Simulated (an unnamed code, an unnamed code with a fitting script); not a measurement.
**Mesh, cutoff and frequencies in RPA: CdS (Greenockite)**

How far must mesh and response cutoff go for RPA on CdS (Greenockite)?

Method: EXX+RPA on LDA, plane waves, norm-conserving pseudopotentials, in the unnamed code.

The database entry behind the starting cell differs from later determinations by our own check (about 0.35 % long), so it need not match the best structure at ambient conditions.

In doubt: RPA on norm-conserving files with a d shell is listed as unsure, so the values of those runs are not to be relied on.

## Step 1: Set-up

It takes space group P6_3mc (No. 186, hexagonal). Conventional cell: a = 4.150 Å, b = 4.150 Å, c = 6.737 Å, α = 90.00°, β = 90.00°, γ = 120.00°. Nearest to Cd lie 4 S at 2.53 to 2.54 Å. S has 4 Cd at 2.53 to 2.54 Å nearest. Farther neighbours and most contacts between anions are not listed.

As a file:

```cif
data_structure
_symmetry_space_group_name_H-M 'P6_3mc'
_symmetry_Int_Tables_number 186
_cell_length_a 4.1500
_cell_length_b 4.1500
_cell_length_c 6.7370
_cell_angle_alpha 90.000
_cell_angle_beta 90.000
_cell_angle_gamma 120.000
_cell_volume 100.48
loop_
_atom_site_label
_atom_site_type_symbol
_atom_site_symmetry_multiplicity
_atom_site_Wyckoff_symbol
_atom_site_fract_x
_atom_site_fract_y
_atom_site_fract_z
_atom_site_occupancy
Cd1 Cd 2 b 0.33333 0.66667 0.00000 1
S1 S 2 b 0.33333 0.66667 0.37500 1
```

The cell and positions come from the Crystallography Open Database and are kept as given unless a step says otherwise.

## Step 2: Base settings, 3×3×2 mesh, cutoffs to 160 eV, 461 empty bands

The RPA correlation energy is summed at several response cutoffs, since it converges slowly from above.

input.yaml reads:

```yaml
crystal:
  lattice:
    - [4.15, 0.0, 0.0]
    - [-2.075, 3.59400543, 0.0]
    - [0.0, 0.0, 6.737]
  atoms:
    - { symbol: Cd, position: [0.33333333, 0.66666667, 0.0] }
    - { symbol: Cd, position: [0.66666667, 0.33333333, 0.5] }
    - { symbol: S, position: [0.33333333, 0.66666667, 0.375] }
    - { symbol: S, position: [0.66666667, 0.33333333, 0.875] }
kpoints:
  mp_grid: { grid: [3, 3, 2] }
hamiltonian:
  xc: lda
  pseudopotentials: { kind: nc, xc_functional: pbe }
scf:
  occupations: { method: fixed }
  convergence: { dr2_threshold: 1.0e-09 }
output:
  rpa_energy:
    ecut_chi_ladder: [96, 112, 128, 144, 160]
    long_wavelength: optical_limit
    n_empty_bands: 461
basis:
  ecutwfc: 1071.0
  xc_grid: 3
```

The run is started by

```
dft run input.yaml --threads 8 --pin off --max-ram 18432MiB --backend cpu --events-out ev --progress --plain --runs-dir out
```

The program printed:

```text
Engine: dft, aarch64-unknown-linux-gnu
Pseudopotentials: kind: nc
Pseudopotential: Cd, nc, valence charge 20, recommended cutoff 1071 eV (normal), Cd.nc.paw
Pseudopotential: S, nc, valence charge 6, recommended cutoff 770 eV (normal), S.nc.paw (PseudoDojo's, or run here from an input of PseudoDojo's: the run reads no file of this project's for it)
Functional definition: SPW92
  exchange = slater_x
  correlation = pw_c
Crystal: 4 atoms, lattice volume = 100.483 Å³
Basis set: ecut = 1071 eV, 7979 PW (Γ), exchange–correlation on 135×135×216 points (27 copies of the dense FFT grid, shifted against one another)
Bands: 32, of which v1, the nominal top of the filled ones, is band 26 counted from 1 (25 counted from 0)
Symmetry: 12 space group operations
Space group: P63mc (ITA 186), of the structure as read, at distance tolerance 4.6e-5 Å
k-points: 6 of 18
Non-local potential: Cd, projectors of the file, l = 0: 2, l = 1: 2, l = 2: 2, l = 3: 1
Non-local potential: S, projectors of the file, l = 0: 2, l = 1: 2, l = 2: 2
Initial density: superposition of atomic densities (chi_scale 0.1, normalization cell, long waves kept (reshape's long-wave potential 0.00 eV rms))
Initial wavefunctions: pseudopotential atomic-orbital guess
Functional: x = slater, c = lda
SCF iter   1: F=—  HF=-10120.445608 eV  |F-HF|=—  |Δ(HF+E_count)|=         —  Δρ=2.40e-2  dr2=3.73e-1  ethr=3.10e-3  ⟨swp⟩=6.8  Hψ=778  notcnv=0  defer=23
preconditioner: auto → Resta (q_TF=auto, 2.445 Å⁻¹)  ε∞=4.7  [insulator: Δε(μ)=1.011 eV  Ē_g=11.621 eV  n_scr=22 (ndim 8)  ℏωp=22.2 eV  f_vac=0.075  ε∞_Penn≈4.7]
SCF iter   2: F=—  HF=-10120.370287 eV  |F-HF|=—  |Δ(HF+E_count)|=   7.53e-2  Δρ=1.25e-2  dr2=1.13e-1  ethr=7.17e-4  ⟨swp⟩=1.3  Hψ=242  notcnv=0  defer=23
SCF iter   3: F=—  HF=-10120.343974 eV  |F-HF|=—  |Δ(HF+E_count)|=   2.63e-2  Δρ=2.12e-3  dr2=5.29e-3  ethr=2.18e-4  ⟨swp⟩=2.3  Hψ=224  notcnv=0  defer=23
SCF iter   4: F=—  HF=-10120.343514 eV  |F-HF|=—  |Δ(HF+E_count)|=   4.60e-4  Δρ=8.17e-4  dr2=5.72e-4  ethr=1.02e-5  ⟨swp⟩=3.7  Hψ=393  notcnv=0  defer=23
SCF iter   5: F=—  HF=-10120.343701 eV  |F-HF|=—  |Δ(HF+E_count)|=   1.87e-4  Δρ=4.06e-4  dr2=1.13e-4  ethr=1.10e-6  ⟨swp⟩=2.5  Hψ=323  notcnv=0  defer=23
SCF iter   6: F=—  HF=-10120.343675 eV  |F-HF|=—  |Δ(HF+E_count)|=   2.60e-5  Δρ=1.17e-4  dr2=6.70e-6  ethr=2.18e-7  ⟨swp⟩=3.3  Hψ=325  notcnv=0  defer=22
SCF iter   7: F=—  HF=-10120.343677 eV  |F-HF|=—  |Δ(HF+E_count)|=   1.66e-6  Δρ=5.00e-5  dr2=1.34e-6  ethr=1.29e-8  ⟨swp⟩=3.5  Hψ=406  notcnv=0  defer=21
SCF iter   8: F=—  HF=-10120.343676 eV  |F-HF|=—  |Δ(HF+E_count)|=   3.30e-7  Δρ=8.91e-6  dr2=5.30e-8  ethr=2.58e-9  ⟨swp⟩=2.8  Hψ=384  notcnv=0  defer=21
SCF iter   9: F=—  HF=-10120.343676 eV  |F-HF|=—  |Δ(HF+E_count)|=   2.75e-9  Δρ=1.04e-6  dr2=1.37e-9  ethr=1.02e-10  ⟨swp⟩=2.8  Hψ=392  notcnv=0  defer=21
SCF iter  10: F=-10120.343676 eV  HF=-10120.343676 eV  |F-HF|=0.00e0  |Δ(HF+E_count)|=  2.80e-10  Δρ=2.91e-7  dr2=6.06e-11  ethr=1.92e-12  ⟨swp⟩=12.8  Hψ=1024  notcnv=0
SCF 1 converged in 10 iterations: F = -10120.343676 eV  dr2 = 6.06e-11
NSCF: frozen V_eff on 6 k-points
EXX+RPA screening: q 1/6 (q-point 3)
EXX+RPA screening: q 2/6 (q-point 4)
EXX+RPA screening: q 3/6 (q-point 5)
EXX+RPA screening: q 4/6 (q-point 6)
EXX+RPA screening: q 5/6 (q-point 2)
EXX+RPA screening: q 6/6 (q-point 1)
NSCF: frozen V_eff on 1 k-points
NSCF: frozen V_eff on 1 k-points
SCF converged after 10 iterations
Free energy (F): -10120.343676 eV
Harris-Foulkes:  -10120.343676 eV  (|F-HF|=0.00e0)
Internal energy: -10120.343676 eV  (E = F + TS)
E sigma→0 (E₀):  -10120.343676 eV
Fermi energy:    6.643639 eV
--- Per-component energies (eV) ---
  E_band       = -1028.451842
  E_kinetic    = 3454.669359
  E_local      = -10672.086915  (includes V_loc(G=0)·N_el)
  E_nonlocal   = 411.492059
  E_hartree    = 3542.254146
  E_xc         = -1474.280102
  E_vxc        = -1307.034306  (∫ρ·V_xc dr)
  E_ewald      = -5382.392223
  E_smearing   = -0.000000  (= −TS)
  E_closure    = 0.000000  (closes the sum)
  Σ components = -10120.343676   (vs F -10120.343676, Δ=0.00e0)
--- Band table (eV; the first three rows and the last of 6) ---
  k-point 0: bands = [... 22 lower, 5.8567, 6.5870, 6.6436, 6.6436, 7.4954, 9.1084, 12.8335, 12.8335, ... 2 higher]
  k-point 1: bands = [... 22 lower, 6.2349, 6.2349, 6.2349, 6.2349, 9.1890, 9.1890, 12.5474, 12.5474, ... 2 higher]
  k-point 2: bands = [... 22 lower, 4.0246, 4.9775, 5.7754, 6.0733, 9.7996, 10.3483, 11.7464, 12.5869, ... 2 higher]
  k-point 5: bands = [... 22 lower, 4.1571, 4.1571, 5.4923, 5.4923, 10.7572, 10.7572, 12.4632, 12.4632, ... 2 higher]
--- EXX+RPA: 3×3×2 mesh (6 irreducible q, 52/108 k–q pairs), 487 bands' worth read of 492 solved (the sum completed by the states above those read; Γ's head and wings end at those read), 26 occupied, 13 to 15 frequency nodes, the response taken to reach 896.6 eV, pair-density box ratio 4, q→0 included in E_x (Coulomb truncated on the Wigner–Seitz cell) and E_c (k·p head, wings) ---
  smallest occupied→empty transition 8.518e-1 eV, smallest direct gap 8.518e-1 eV
  indirect gap at most 8.518e-1 eV, over 6 k-points of the mesh
  q→0 term of E_c: -0.353 eV. Its linear part alone, which the term's logarithm partly gives back, by the exact frequency integral: -0.704 eV, with the singular values of its first-order overlaps capped at one, above which no states can give them; of that, -0.083 eV (11.7 %) stands at the cap, where the true value lies between nought and that figure. Uncapped it would be -0.832 eV. The k-point off which, with its ima [...]
  bands read: the sum over 487 bands ends inside a degenerate multiplet in 3 slots, whose members it reads at an even weight; the widest, k=1: bands 485 to 488 (counted from 1) at 3/4 each
  E_x                     =      -888.979375 eV
  E_xc[n_v+n_c], E_xc[n_v] =     -1474.280100, -936.411901 eV (parent functional, the pass's orbitals; any nonlocal part keeps n_c)
  E_c ladder  E_cut^χ (eV)   ⟨N_G⟩      E_cut^sphere (eV)      E_c (eV)
                   96.00      214.5             95.97        -49.688129
                  112.00      272.6            112.60        -53.502590
                  128.00      330.7            128.08        -56.509552
                  144.00      391.5            143.32        -59.092436
                  160.00      459.8            159.55        -61.512027
  E_c(E_cut→∞)            =       -71.198844 ± 0.925080 eV  (E_cut^-3/2 fit over 5 rungs)
  S(q), 5 of 5 wave vectors   |q| (1/Å)       S_0(q)   S_0 (bands read)   S_RPA(q)   (top rung; structure_factors; the frequency nodes sum S_0 to within 4.8e-7)
    ( 0.0000,  0.0000,  0.5000)    0.46632     0.040794           0.040658   0.019996
    ( 0.0000,  0.3333,  0.0000)    0.58275     0.059790           0.059574   0.030703
    ( 0.0000,  0.3333,  0.5000)    0.74636     0.091122           0.090754   0.049444
    ( 0.3333,  0.3333,  0.0000)    1.00935     0.145499           0.144770   0.085720
    ( 0.3333,  0.3333,  0.5000)    1.11186     0.167584           0.166668   0.101933
  core–valence xc dropped  : E_EXX =     -9535.042951 eV   E_EXX+RPA =     -9606.241795 eV
  core–valence xc semilocal: E_EXX =    -10072.911150 eV   E_EXX+RPA =    -10144.109994 eV
```

It took 1.8 min on 8 threads of Arm Neoverse V2, shared host; peak memory 7.4 GiB.

Numbers from this step:

```yaml
exact_exchange_energy: -888.9794 eV
rpa_correlation_energy: -71.1988 eV
```

Extrapolated from these cutoffs, the correlation energy is -17.80 eV per atom (fit error 0.23); such a limit moves with the range of cutoffs.

RPA ladder, by row:

```tsv
response cutoff (eV)	mean plane waves	sphere-equivalent cutoff (eV)	correlation energy (eV)
96	214.5	95.97	-49.69
112	272.6	112.6	-53.5
128	330.7	128.1	-56.51
144	391.5	143.3	-59.09
160	459.8	159.5	-61.51
```

## Step 3: Base settings, 3×3×2 mesh, cutoffs to 160 eV, 484 empty bands, volume +5 %

The cell differs from the one that the last finished run ended in (a 4.150 → 4.218 Å, b 4.150 → 4.218 Å, c 6.737 → 6.847 Å).

input.yaml, as its differences from that of step 2:

```diff
@@ -2,5 +2,5 @@
   lattice:
-    - [4.15, 0.0, 0.0]
-    - [-2.075, 3.59400543, 0.0]
-    - [0.0, 0.0, 6.737]
+    - [4.2180448808, 0.0, 0.0]
+    - [-2.1090224404, 3.6529340254, 0.0]
+    - [0.0, 0.0, 6.8474622559]
   atoms:
@@ -22,3 +22,3 @@
     long_wavelength: optical_limit
-    n_empty_bands: 461
+    n_empty_bands: 484
 basis:
```

The program printed:

```text
[...]
Crystal: 4 atoms, lattice volume = 105.507 Å³
Basis set: ecut = 1071 eV, 8389 PW (Γ), exchange–correlation on 144×144×225 points (27 copies of the dense FFT grid, shifted against one another)
Bands: 32, of which v1, the nominal top of the filled ones, is band 26 counted from 1 (25 counted from 0)
Symmetry: 12 space group operations
[...]
k-points: 6 of 18
[...]
( 0.0000,  0.3333,  0.0000)    0.57335     0.058889           0.058681   0.030226
    ( 0.0000,  0.3333,  0.5000)    0.73432     0.089750           0.089397   0.048676
    ( 0.3333,  0.3333,  0.0000)    0.99306     0.143373           0.142674   0.084388
    ( 0.3333,  0.3333,  0.5000)    1.09392     0.165122           0.164245   0.100342
  core–valence xc dropped  : E_EXX =     -9535.162617 eV   E_EXX+RPA =     -9606.204192 eV
  core–valence xc semilocal: E_EXX =    -10072.983804 eV   E_EXX+RPA =    -10144.025378 eV
[key lines of the parts left out:]
SCF converged after 10 iterations
Free energy (F): -10120.225982 eV
Fermi energy:    5.975681 eV
```

Run time: 2 min. Hardware: 8 threads; peak memory 8.1 GiB; 15 min of CPU time.

Numbers from this step:

```yaml
exact_exchange_energy: -887.9284 eV
rpa_correlation_energy: -71.0416 eV
```

Extrapolated from these cutoffs, the correlation energy is -17.76 eV per atom (fit error 0.23); such a limit moves with the range of cutoffs.

RPA ladder, by row:

```tsv
response cutoff (eV)	mean plane waves	sphere-equivalent cutoff (eV)	correlation energy (eV)
96	222.8	95.28	-49.36
112	281.3	111.3	-53.08
128	347.7	128.2	-56.39
144	417.5	144.8	-59.18
160	484.6	159.9	-61.41
```

## Step 4: Response cutoff, 3×3×2 mesh, cutoffs to 90 eV, 194 empty bands

input.yaml, the sections that differ from step 3:

```yaml
crystal:
  lattice:
    - [4.15, 0.0, 0.0]
    - [-2.075, 3.59400543, 0.0]
    - [0.0, 0.0, 6.737]
  atoms:
    - { symbol: Cd, position: [0.33333333, 0.66666667, 0.0] }
    - { symbol: Cd, position: [0.66666667, 0.33333333, 0.5] }
    - { symbol: S, position: [0.33333333, 0.66666667, 0.375] }
    - { symbol: S, position: [0.66666667, 0.33333333, 0.875] }
output:
  rpa_energy:
    ecut_chi_ladder: [54, 63, 72, 81, 90]
    long_wavelength: optical_limit
    n_empty_bands: 194
# kpoints, hamiltonian, scf, basis: as in step 3
```

The program printed:

```text
[...]
Crystal: 4 atoms, lattice volume = 100.483 Å³
Basis set: ecut = 1071 eV, 7979 PW (Γ), exchange–correlation on 135×135×216 points (27 copies of the dense FFT grid, shifted against one another)
Bands: 32, of which v1, the nominal top of the filled ones, is band 26 counted from 1 (25 counted from 0)
Symmetry: 12 space group operations
[...]
k-points: 6 of 18
[...]
( 0.0000,  0.3333,  0.0000)    0.58275     0.059790           0.059002   0.030743
    ( 0.0000,  0.3333,  0.5000)    0.74636     0.091122           0.089752   0.049504
    ( 0.3333,  0.3333,  0.0000)    1.00935     0.145499           0.142697   0.085827
    ( 0.3333,  0.3333,  0.5000)    1.11186     0.167584           0.164003   0.102077
  core–valence xc dropped  : E_EXX =     -9535.042951 eV   E_EXX+RPA =     -9592.939251 eV
  core–valence xc semilocal: E_EXX =    -10072.911150 eV   E_EXX+RPA =    -10130.807450 eV
[key lines of the parts left out:]
SCF converged after 10 iterations
Free energy (F): -10120.343676 eV
Fermi energy:    6.643639 eV
```

Elapsed: 31 s, on 8 threads; peak memory 2.8 GiB; 3.8 min of CPU time.

This step gave:

* exact exchange energy: -888.9794 eV
* RPA correlation energy: -57.8963 eV

Extrapolated from these cutoffs, the correlation energy is -14.47 eV per atom (fit error 0.27); such a limit moves with the range of cutoffs.

## Step 5: Response cutoff, 3×3×2 mesh, cutoffs to 90 eV, 204 empty bands, volume +5 %

input.yaml, as its differences from that of step 4:

```diff
@@ -2,5 +2,5 @@
   lattice:
-    - [4.15, 0.0, 0.0]
-    - [-2.075, 3.59400543, 0.0]
-    - [0.0, 0.0, 6.737]
+    - [4.2180448808, 0.0, 0.0]
+    - [-2.1090224404, 3.6529340254, 0.0]
+    - [0.0, 0.0, 6.8474622559]
   atoms:
@@ -22,3 +22,3 @@
     long_wavelength: optical_limit
-    n_empty_bands: 194
+    n_empty_bands: 204
 basis:
```

The program printed:

```text
[...]
Crystal: 4 atoms, lattice volume = 105.507 Å³
Basis set: ecut = 1071 eV, 8389 PW (Γ), exchange–correlation on 144×144×225 points (27 copies of the dense FFT grid, shifted against one another)
Bands: 32, of which v1, the nominal top of the filled ones, is band 26 counted from 1 (25 counted from 0)
Symmetry: 12 space group operations
[...]
k-points: 6 of 18
[...]
( 0.0000,  0.3333,  0.0000)    0.57335     0.058889           0.058134   0.030267
    ( 0.0000,  0.3333,  0.5000)    0.73432     0.089750           0.088441   0.048739
    ( 0.3333,  0.3333,  0.0000)    0.99306     0.143373           0.140703   0.084502
    ( 0.3333,  0.3333,  0.5000)    1.09392     0.165122           0.161718   0.100492
  core–valence xc dropped  : E_EXX =     -9535.162617 eV   E_EXX+RPA =     -9592.909494 eV
  core–valence xc semilocal: E_EXX =    -10072.983804 eV   E_EXX+RPA =    -10130.730680 eV
[key lines of the parts left out:]
SCF converged after 10 iterations
Free energy (F): -10120.225982 eV
Fermi energy:    5.975681 eV
```

The job ended after 34 s (8 threads; peak memory 3.1 GiB).

This step gave:

```
exact exchange energy  : -887.9284 eV
RPA correlation energy : -57.7469 eV
```

Extrapolated from these cutoffs, the correlation energy is -14.44 eV per atom (fit error 0.28); such a limit moves with the range of cutoffs.

## Step 6: Response cutoff, 3×3×2 mesh, cutoffs to 240 eV, 848 empty bands

input.yaml, the sections that differ from step 5:

```yaml
crystal:
  lattice:
    - [4.15, 0.0, 0.0]
    - [-2.075, 3.59400543, 0.0]
    - [0.0, 0.0, 6.737]
  atoms:
    - { symbol: Cd, position: [0.33333333, 0.66666667, 0.0] }
    - { symbol: Cd, position: [0.66666667, 0.33333333, 0.5] }
    - { symbol: S, position: [0.33333333, 0.66666667, 0.375] }
    - { symbol: S, position: [0.66666667, 0.33333333, 0.875] }
output:
  rpa_energy:
    ecut_chi_ladder: [144, 168, 192, 216, 240]
    long_wavelength: optical_limit
    n_empty_bands: 848
# kpoints, hamiltonian, scf, basis: as in step 5
```

The program printed:

```text
[...]
Crystal: 4 atoms, lattice volume = 100.483 Å³
Basis set: ecut = 1071 eV, 7979 PW (Γ), exchange–correlation on 135×135×216 points (27 copies of the dense FFT grid, shifted against one another)
Bands: 32, of which v1, the nominal top of the filled ones, is band 26 counted from 1 (25 counted from 0)
Symmetry: 12 space group operations
[...]
k-points: 6 of 18
[...]
( 0.0000,  0.3333,  0.0000)    0.58275     0.059790           0.059690   0.030688
    ( 0.0000,  0.3333,  0.5000)    0.74636     0.091122           0.090955   0.049421
    ( 0.3333,  0.3333,  0.0000)    1.00935     0.145499           0.145183   0.085681
    ( 0.3333,  0.3333,  0.5000)    1.11186     0.167584           0.167193   0.101882
  core–valence xc dropped  : E_EXX =     -9535.042951 eV   E_EXX+RPA =     -9614.126736 eV
  core–valence xc semilocal: E_EXX =    -10072.911150 eV   E_EXX+RPA =    -10151.994935 eV
[key lines of the parts left out:]
SCF converged after 10 iterations
Free energy (F): -10120.343676 eV
Fermi energy:    6.643639 eV
```

The job ended after 6.3 min (8 threads; peak memory 14 GiB; 47 min of CPU time).

This step gave:

| Quantity | Value |
| --- | --- |
| exact exchange energy | -888.9794 eV |
| RPA correlation energy | -79.0838 eV |

Extrapolated from these cutoffs, the correlation energy is -19.77 eV per atom (fit error 0.21); such a limit moves with the range of cutoffs.

## Step 7: Response cutoff, 3×3×2 mesh, cutoffs to 240 eV, 890 empty bands, volume +5 %

input.yaml, as its differences from that of step 6:

```diff
@@ -2,5 +2,5 @@
   lattice:
-    - [4.15, 0.0, 0.0]
-    - [-2.075, 3.59400543, 0.0]
-    - [0.0, 0.0, 6.737]
+    - [4.2180448808, 0.0, 0.0]
+    - [-2.1090224404, 3.6529340254, 0.0]
+    - [0.0, 0.0, 6.8474622559]
   atoms:
@@ -22,3 +22,3 @@
     long_wavelength: optical_limit
-    n_empty_bands: 848
+    n_empty_bands: 890
 basis:
```

The program printed:

```text
[...]
Crystal: 4 atoms, lattice volume = 105.507 Å³
Basis set: ecut = 1071 eV, 8389 PW (Γ), exchange–correlation on 144×144×225 points (27 copies of the dense FFT grid, shifted against one another)
Bands: 32, of which v1, the nominal top of the filled ones, is band 26 counted from 1 (25 counted from 0)
Symmetry: 12 space group operations
[...]
k-points: 6 of 18
[...]
( 0.0000,  0.3333,  0.0000)    0.57335     0.058889           0.058793   0.030213
    ( 0.0000,  0.3333,  0.5000)    0.73432     0.089750           0.089589   0.048653
    ( 0.3333,  0.3333,  0.0000)    0.99306     0.143373           0.143068   0.084348
    ( 0.3333,  0.3333,  0.5000)    1.09392     0.165122           0.164744   0.100293
  core–valence xc dropped  : E_EXX =     -9535.162617 eV   E_EXX+RPA =     -9614.198439 eV
  core–valence xc semilocal: E_EXX =    -10072.983804 eV   E_EXX+RPA =    -10152.019626 eV
[key lines of the parts left out:]
SCF converged after 10 iterations
Free energy (F): -10120.225982 eV
Fermi energy:    5.975681 eV
```

Wall time 8.5 min (8 threads); peak memory 17 GiB; 59 min of CPU time.

This step gave:

| Quantity | Value |
| --- | --- |
| exact exchange energy | -887.9284 eV |
| RPA correlation energy | -79.0358 eV |

Extrapolated from these cutoffs, the correlation energy is -19.76 eV per atom (fit error 0.20); such a limit moves with the range of cutoffs.

[end of part 1 of 3]

[Paths, hosts, dates, memory and timing lines, banners, echoed tables and standing remarks are left out of the program output.]

[Logs are printed without paths, hosts, clocks, repeated set-up lines and the standing remarks that a program may print on its own settings, such as how far it seeks lower states.]

[Runs of the session that timed out or met a known fault of the program may be left out.]

[Hosts, paths, dates, database ids (printed as entryN), source tags and the programs' standing remarks are cut or masked in the printed files.]
